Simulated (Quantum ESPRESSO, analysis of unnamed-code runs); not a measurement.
# Vibrations at N_C in SiC (F-43m) from displaced atoms (Quantum ESPRESSO)

Aim: the highest vibrational modes at N_C in SiC (F-43m), charge 0, from forces under small displacements. Model: a cell of 54 host atoms with 1 C taken out and 1 N put in.

Program: Quantum ESPRESSO 7.5. Level of theory: Quantum ESPRESSO plane-wave DFT, PBE, GBRV 1.5 PBE potentials; relaxation and finite-displacement force constants of a defect supercell. Results are calculated unless marked as measured.

## 1. Set-up

The cell holds 54 atoms: 27 Si, 26 C and 1 N. Cell: a = 9.288 Å, b = 9.288 Å, c = 9.288 Å, α = 60.0°, β = 60.0°, γ = 60.0°. It derives from SiC. Nearest the centre at fractional (0.417, 0.417, 0.417): N28 at 0.01 Å, Si33 at 1.87 Å, Si29 at 1.88 Å, Si27 at 1.89 Å, Si45 at 1.89 Å, C34 at 3.06 Å, C16 at 3.07 Å, C26 at 3.09 Å.

The host's cell was relaxed beforehand at this level; the supercell's shortest repeat is 9.3 Å, and it is sampled at the zone centre.

## 2. Relaxation

Harmonic modes want a structure without forces; the start is slightly displaced and has no symmetry.

pw.in reads:

```
&CONTROL
  calculation = 'relax'
  prefix = 'pwscf'
  outdir = './tmp'
  pseudo_dir = './pseudo'
  tprnfor = .true.
  disk_io = 'low'
  nstep = 90
  forc_conv_thr = 0.00047
  etot_conv_thr = 0.0001
/
&SYSTEM
  ibrav = 0
  nat = 54
  ntyp = 3
  ecutwfc = 45
  ecutrho = 360
  nbnd = 117
  occupations = 'smearing'
  smearing = 'fd'
  degauss = 0.00073499
  nspin = 2
  starting_magnetization(1) = 0.125
  starting_magnetization(2) = 0.125
  starting_magnetization(3) = 0.1
  tot_magnetization = 1
  nosym = .true.
/
&ELECTRONS
  conv_thr = 5d-08
  electron_maxstep = 100
  mixing_beta = 0.3
/
&IONS
  ion_dynamics = 'bfgs'
/
ATOMIC_SPECIES
Si    28.0850 si_pbe_v1.uspp.F.UPF
C     12.0110 c_pbe_v1.2.uspp.F.UPF
N     14.0070 n_pbe_v1.2.uspp.F.UPF
CELL_PARAMETERS angstrom
   0.0000000000    6.5673021532    6.5673021532
   6.5673021532    0.0000000000    6.5673021532
   6.5673021532    6.5673021532    0.0000000000
ATOMIC_POSITIONS angstrom
Si     0.0000184523    0.0044811831   -0.0041120678
C      1.0811914813    1.0877302971    1.0796756605
Si     2.1900028718    2.2092039464   -0.0073830978
C      3.2743439531    3.2909987073    1.0999036640
Si     4.3797826492    4.3642444148   -0.0004387773
C      5.4831813422    5.4525885761    1.0876861224
Si     2.1605823766   -0.0193430661    2.1614746922
C      3.2801247096    1.0755386616    3.2877200420
Si     4.3805527017    2.1862967535    2.1513493221
C      5.4646714009    3.2829235624    3.2853507114
Si     6.5443501167    4.3710351363    2.1744229315
C      7.6497199534    5.4886652736    3.2715380564
Si     4.3777136099    0.0132658480    4.3694474289
C      5.4710762651    1.0962073210    5.4737085209
Si     6.5489263158    2.1902428212    4.3985837868
C      7.6386453418    3.2965418169    5.4745421047
Si     8.7467808150    4.4082076836    4.3896353311
C      9.8329638962    5.4738695377    5.4814021381
Si    -0.0028317319    2.1993443717    2.1881029579
C      1.1045590723    3.3052289155    3.2735161428
Si     2.1921477969    4.3712518218    2.1910097439
C      3.2658431587    5.4640622703    3.2807081370
Si     4.3916828935    6.5844804833    2.1692478008
C      5.4608321588    7.6715560634    3.2537647798
Si     2.1821531697    2.1876414138    4.3970566601
C      3.2939921351    3.2787428753    5.4672231559
Si     4.3744485044    4.4010543764    4.3717810613
N      5.4681965885    5.4780406303    5.4709402376
Si     6.5643428897    6.5505911460    4.3780286134
C      7.6551987937    7.6793444287    5.4825481218
Si     4.3778392812    2.1991264331    6.5622041099
C      5.4885336897    3.2835700832    7.6706032473
Si     6.5479387545    4.3834016362    6.5419790914
C      7.6313225778    5.4681846411    7.6483535979
Si     8.7588636628    6.6009735026    6.5548263054
C      9.8415940759    7.6649335712    7.6692477114
Si    -0.0026460910    4.3751124805    4.3887383798
C      1.1023489734    5.4572466568    5.4715640745
Si     2.1896300204    6.5514848838    4.3820990219
C      3.2707817294    7.6764335126    5.4756429830
Si     4.3795410327    8.7475374456    4.3764222881
C      5.4427855999    9.8339821177    5.4781943913
Si     2.1571722121    4.3909005633    6.5411107060
C      3.2950021541    5.4600693388    7.6735373783
Si     4.3801657036    6.5442496291    6.5860393844
C      5.4943774016    7.6608654384    7.6577437679
Si     6.5649041487    8.7417755860    6.5837809546
C      7.6537091330    9.8501853735    7.6499530660
Si     4.3688103389    4.3590355582    8.7752589106
C      5.4704404807    5.4872406186    9.8511530987
Si     6.5568861002    6.5624018743    8.7479994051
C      7.6619718985    7.6562235094    9.8464544040
Si     8.7357242506    8.7443001820    8.7812137341
C      9.8408847315    9.8351418229    9.8560131247
K_POINTS gamma
```

On the command line:

```
$ OMP_NUM_THREADS=1 mpirun -n 4 pw.x -in pw.in > pw.out
```

The log of the run:

```text
[shortened: banners, details of potentials and solvers, and blank lines are left out]
     gamma-point specific algorithms are used
     bravais-lattice index     =            0
     lattice parameter (alat)  =      17.5510  a.u.
     unit-cell volume          =    3822.8529 (a.u.)^3
     number of atoms/cell      =           54
     number of atomic types    =            3
     number of electrons       =       217.00 (up: 109.00, down: 108.00)
     number of Kohn-Sham states=          117
     kinetic-energy cutoff     =      45.0000  Ry
     charge density cutoff     =     360.0000  Ry
     scf convergence threshold =      5.0E-08
     mixing beta               =       0.3000
     number of iterations used =            8  plain     mixing
     energy convergence thresh.=      1.0E-04
     force convergence thresh. =      4.7E-04
     Exchange-correlation= SLA  PW   PBE  PBE
                           (   1   4   3   4   0   0   0)
     nstep                     =           90
     crystal axes: (cart. coord. in units of alat)
               a(1) = (   0.000000   0.707107   0.707107 )
               a(2) = (   0.707107   0.000000   0.707107 )
               a(3) = (   0.707107   0.707107   0.000000 )
     PseudoPot. # 1 for Si read from file:
     si_pbe_v1.uspp.F.UPF
     Pseudo is Ultrasoft + core correction, Zval =  4.0
[...]
PseudoPot. # 2 for C  read from file:
     c_pbe_v1.2.uspp.F.UPF
     Pseudo is Ultrasoft + core correction, Zval =  4.0
     PseudoPot. # 3 for N  read from file:
     n_pbe_v1.2.uspp.F.UPF
     Pseudo is Ultrasoft + core correction, Zval =  5.0
     atomic species   valence    mass     pseudopotential
     Si                4.00    28.08500     Si( 1.00)
     C                 4.00    12.01100     C ( 1.00)
     N                 5.00    14.00700     N ( 1.00)
     Starting magnetic structure
     atomic species   magnetization
     Si              0.125
     C               0.125
     N               0.100
     No symmetry found
     site n.     atom                  positions (alat units)
         1        Si     tau(   1) = (   0.0000020   0.0004825  -0.0004427  )
         2        C      tau(   2) = (   0.1164128   0.1171168   0.1162496  )
         3        Si     tau(   3) = (   0.2357994   0.2378668  -0.0007949  )
         4        C      tau(   4) = (   0.3525513   0.3543445   0.1184275  )
[...]
number of k points=     1  Fermi-Dirac smearing, width (Ry)=  0.0007
                       cart. coord. in units 2pi/alat
        k(    1) = (   0.0000000   0.0000000   0.0000000), wk =   1.0000000
     Dense  grid:   220112 G-vectors     FFT dimensions: ( 108, 108, 108)
     Smooth grid:    77959 G-vectors     FFT dimensions: (  75,  75,  75)
     Generating pointlists ...
     new r_m :   0.0818 (alat units)  1.4360 (a.u.) for type    1
     new r_m :   0.0818 (alat units)  1.4360 (a.u.) for type    2
     new r_m :   0.0832 (alat units)  1.4607 (a.u.) for type    3
     starting charge     216.9808, renormalised to     217.0000
     Self-consistent Calculation
     iteration #  1     ecut=    45.00 Ry     beta= 0.30
     total energy              =    -576.89470587 Ry
     estimated scf accuracy    <      12.57743041 Ry
     total magnetization       =     1.00 Bohr mag/cell
     absolute magnetization    =     1.45 Bohr mag/cell
     iteration #  2     ecut=    45.00 Ry     beta= 0.30
     total energy              =    -577.27808995 Ry
     estimated scf accuracy    <       1.89922469 Ry
     total magnetization       =     1.00 Bohr mag/cell
[...]
c_bands:  2 eigenvalues not converged
     c_bands:  1 eigenvalues not converged
[...]
c_bands:  1 eigenvalues not converged
     c_bands:  2 eigenvalues not converged
[...]
[... 68 further cycles ...]
[...]
iteration #  6     ecut=    45.00 Ry     beta= 0.30
     total energy              =    -577.86183735 Ry
     estimated scf accuracy    <          7.4E-10 Ry
     total magnetization       =     1.00 Bohr mag/cell
     absolute magnetization    =     1.24 Bohr mag/cell
     iteration #  7     ecut=    45.00 Ry     beta= 0.30
     Magnetic moment per site  (integrated on atomic sphere of radius R)
     atom   1 (R=0.082)  charge=  0.8573  magn=  0.0040
     atom   2 (R=0.082)  charge=  2.8276  magn=  0.0011
     atom   3 (R=0.082)  charge=  0.8529  magn=  0.0059
     atom   4 (R=0.082)  charge=  2.8274  magn=  0.0011
[...]
End of self-consistent calculation
 ------ SPIN UP ------------
          k = 0.0000 0.0000 0.0000 (  9790 PWs)   bands (ev):
    -6.7906  -5.5692  -3.9047  -3.9039  -3.9032  -3.8626  -3.8621  -3.8619
    -3.8307  -3.4525  -3.1767  -3.1762  -3.1757  -3.1551  -3.1549  -2.2561
    -1.3601  -1.3596  -1.3587  -1.3183  -1.3180  -1.3172  -1.2642  -1.2631
    -1.2622  -1.2619  -1.2614   2.0830   2.0836   2.0845   2.1360   2.3369
[...]
------ SPIN DOWN ----------
          k = 0.0000 0.0000 0.0000 (  9790 PWs)   bands (ev):
    -6.7173  -5.5402  -3.8773  -3.8766  -3.8759  -3.8439  -3.8434  -3.8432
    -3.8134  -3.4229  -3.1558  -3.1552  -3.1547  -3.1399  -3.1397  -2.2375
    -1.3558  -1.3552  -1.3543  -1.3064  -1.3061  -1.3054  -1.2568  -1.2557
    -1.2544  -1.2540  -1.2535   2.1450   2.1455   2.1464   2.1883   2.3703
[...]
the spin up/dw Fermi energies are    11.6536   10.6735 ev
!    total energy              =    -577.86183735 Ry
     estimated scf accuracy    <          1.0E-10 Ry
     smearing contrib. (-TS)   =      -0.00000000 Ry
     internal energy E=F+TS    =    -577.86183735 Ry
     The total energy is F=E-TS. E is the sum of the following terms:
     one-electron contribution =     142.87304706 Ry
     hartree contribution      =      68.24781477 Ry
     xc contribution           =    -220.97353299 Ry
     ewald contribution        =    -568.00916620 Ry
     total magnetization       =     1.00 Bohr mag/cell
     absolute magnetization    =     1.24 Bohr mag/cell
     convergence has been achieved in   7 iterations
     Forces acting on atoms (cartesian axes, Ry/au):
     atom    1 type  1   force =    -0.00021078    0.00001209   -0.00014397
     atom    2 type  2   force =     0.00006955   -0.00013367   -0.00017915
     atom    3 type  1   force =     0.00022939    0.00023591    0.00012201
     atom    4 type  2   force =     0.00014041    0.00004688    0.00019553
[...]
Total force =     0.002392     Total SCF correction =     0.000012
     Energy error            =      1.2E-05 Ry
     Gradient error          =      5.3E-04 Ry/Bohr
     number of scf cycles    =  10
     number of bfgs steps    =   9
     energy             old  =    -577.8618253009 Ry
     energy             new  =    -577.8618373536 Ry
     CASE: energy            _new < energy            _old
     new trust radius        =       0.0018991983 bohr
     new conv_thr            =       0.0000000005 Ry
ATOMIC_POSITIONS (angstrom)
Si              -0.0141878037       -0.0087278246       -0.0105765699
C                1.0850965110        1.0912223928        1.0889126572
Si               2.1829702256        2.1889761896        0.0062072042
C                3.2813617125        3.2872873641        1.0881696778
[...]
Generating pointlists ...
     Self-consistent Calculation
     iteration #  1     ecut=    45.00 Ry     beta= 0.30
     total energy              =    -577.86184635 Ry
     estimated scf accuracy    <       0.00000639 Ry
     total magnetization       =     1.00 Bohr mag/cell
     absolute magnetization    =     1.24 Bohr mag/cell
     iteration #  2     ecut=    45.00 Ry     beta= 0.30
     total energy              =    -577.86184592 Ry
     estimated scf accuracy    <       0.00000193 Ry
     total magnetization       =     1.00 Bohr mag/cell
[...]
iteration #  5     ecut=    45.00 Ry     beta= 0.30
     total energy              =    -577.86184630 Ry
     estimated scf accuracy    <          5.6E-09 Ry
     total magnetization       =     1.00 Bohr mag/cell
     absolute magnetization    =     1.24 Bohr mag/cell
     iteration #  6     ecut=    45.00 Ry     beta= 0.30
     Magnetic moment per site  (integrated on atomic sphere of radius R)
     atom   1 (R=0.082)  charge=  0.8573  magn=  0.0040
     atom   2 (R=0.082)  charge=  2.8275  magn=  0.0011
     atom   3 (R=0.082)  charge=  0.8530  magn=  0.0060
     atom   4 (R=0.082)  charge=  2.8273  magn=  0.0011
[...]
End of self-consistent calculation
 ------ SPIN UP ------------
          k = 0.0000 0.0000 0.0000 (  9790 PWs)   bands (ev):
    -6.7899  -5.5689  -3.9049  -3.9040  -3.9037  -3.8627  -3.8623  -3.8620
    -3.8299  -3.4523  -3.1764  -3.1760  -3.1757  -3.1556  -3.1553  -2.2559
    -1.3606  -1.3601  -1.3596  -1.3177  -1.3176  -1.3172  -1.2643  -1.2635
    -1.2618  -1.2614  -1.2611   2.0833   2.0837   2.0843   2.1360   2.3369
[...]
------ SPIN DOWN ----------
          k = 0.0000 0.0000 0.0000 (  9790 PWs)   bands (ev):
    -6.7166  -5.5399  -3.8775  -3.8767  -3.8764  -3.8440  -3.8436  -3.8434
    -3.8127  -3.4227  -3.1555  -3.1550  -3.1548  -3.1404  -3.1400  -2.2373
    -1.3563  -1.3557  -1.3552  -1.3058  -1.3058  -1.3054  -1.2569  -1.2561
    -1.2539  -1.2535  -1.2533   2.1452   2.1456   2.1463   2.1883   2.3704
[...]
the spin up/dw Fermi energies are    11.6535   10.6734 ev
!    total energy              =    -577.86184630 Ry
     estimated scf accuracy    <          4.0E-10 Ry
     smearing contrib. (-TS)   =      -0.00000000 Ry
     internal energy E=F+TS    =    -577.86184630 Ry
     The total energy is F=E-TS. E is the sum of the following terms:
     one-electron contribution =     142.87272282 Ry
     hartree contribution      =      68.24800382 Ry
     xc contribution           =    -220.97356297 Ry
     ewald contribution        =    -568.00900998 Ry
     total magnetization       =     1.00 Bohr mag/cell
     absolute magnetization    =     1.24 Bohr mag/cell
     convergence has been achieved in   6 iterations
     Forces acting on atoms (cartesian axes, Ry/au):
     atom    1 type  1   force =    -0.00011844    0.00004450   -0.00013483
     atom    2 type  2   force =    -0.00000932   -0.00024559   -0.00014974
     atom    3 type  1   force =     0.00019371    0.00007462    0.00017579
     atom    4 type  2   force =     0.00014313    0.00010525    0.00008584
[...]
Total force =     0.001879     Total SCF correction =     0.000023
     Energy error            =      8.9E-06 Ry
     Gradient error          =      3.9E-04 Ry/Bohr
     bfgs converged in  11 scf cycles and  10 bfgs steps
     (criteria: energy <  1.0E-04 Ry, force <  4.7E-04 Ry/Bohr)
     End of BFGS Geometry Optimization
     Final energy             =    -577.8618463031 Ry
Begin final coordinates
ATOMIC_POSITIONS (angstrom)
Si              -0.0141878037       -0.0087278246       -0.0105765699
C                1.0850965110        1.0912223928        1.0889126572
Si               2.1829702256        2.1889761896        0.0062072042
C                3.2813617125        3.2872873641        1.0881696778
[...]
End final coordinates
   JOB DONE.
```

Wall time 5.6 min (4 MPI ranks of Arm Neoverse V1, shared host); peak memory 1.4 GiB.

(Continued in part 2 of 2.)

[Logs are printed without paths, hosts, clocks, repeated set-up lines and the standing remarks that a program may print on its own settings, such as how far it seeks lower states.]

[Hosts, paths, dates, database ids (printed as entryN), source tags and the programs' standing remarks are cut or masked in the printed files.]
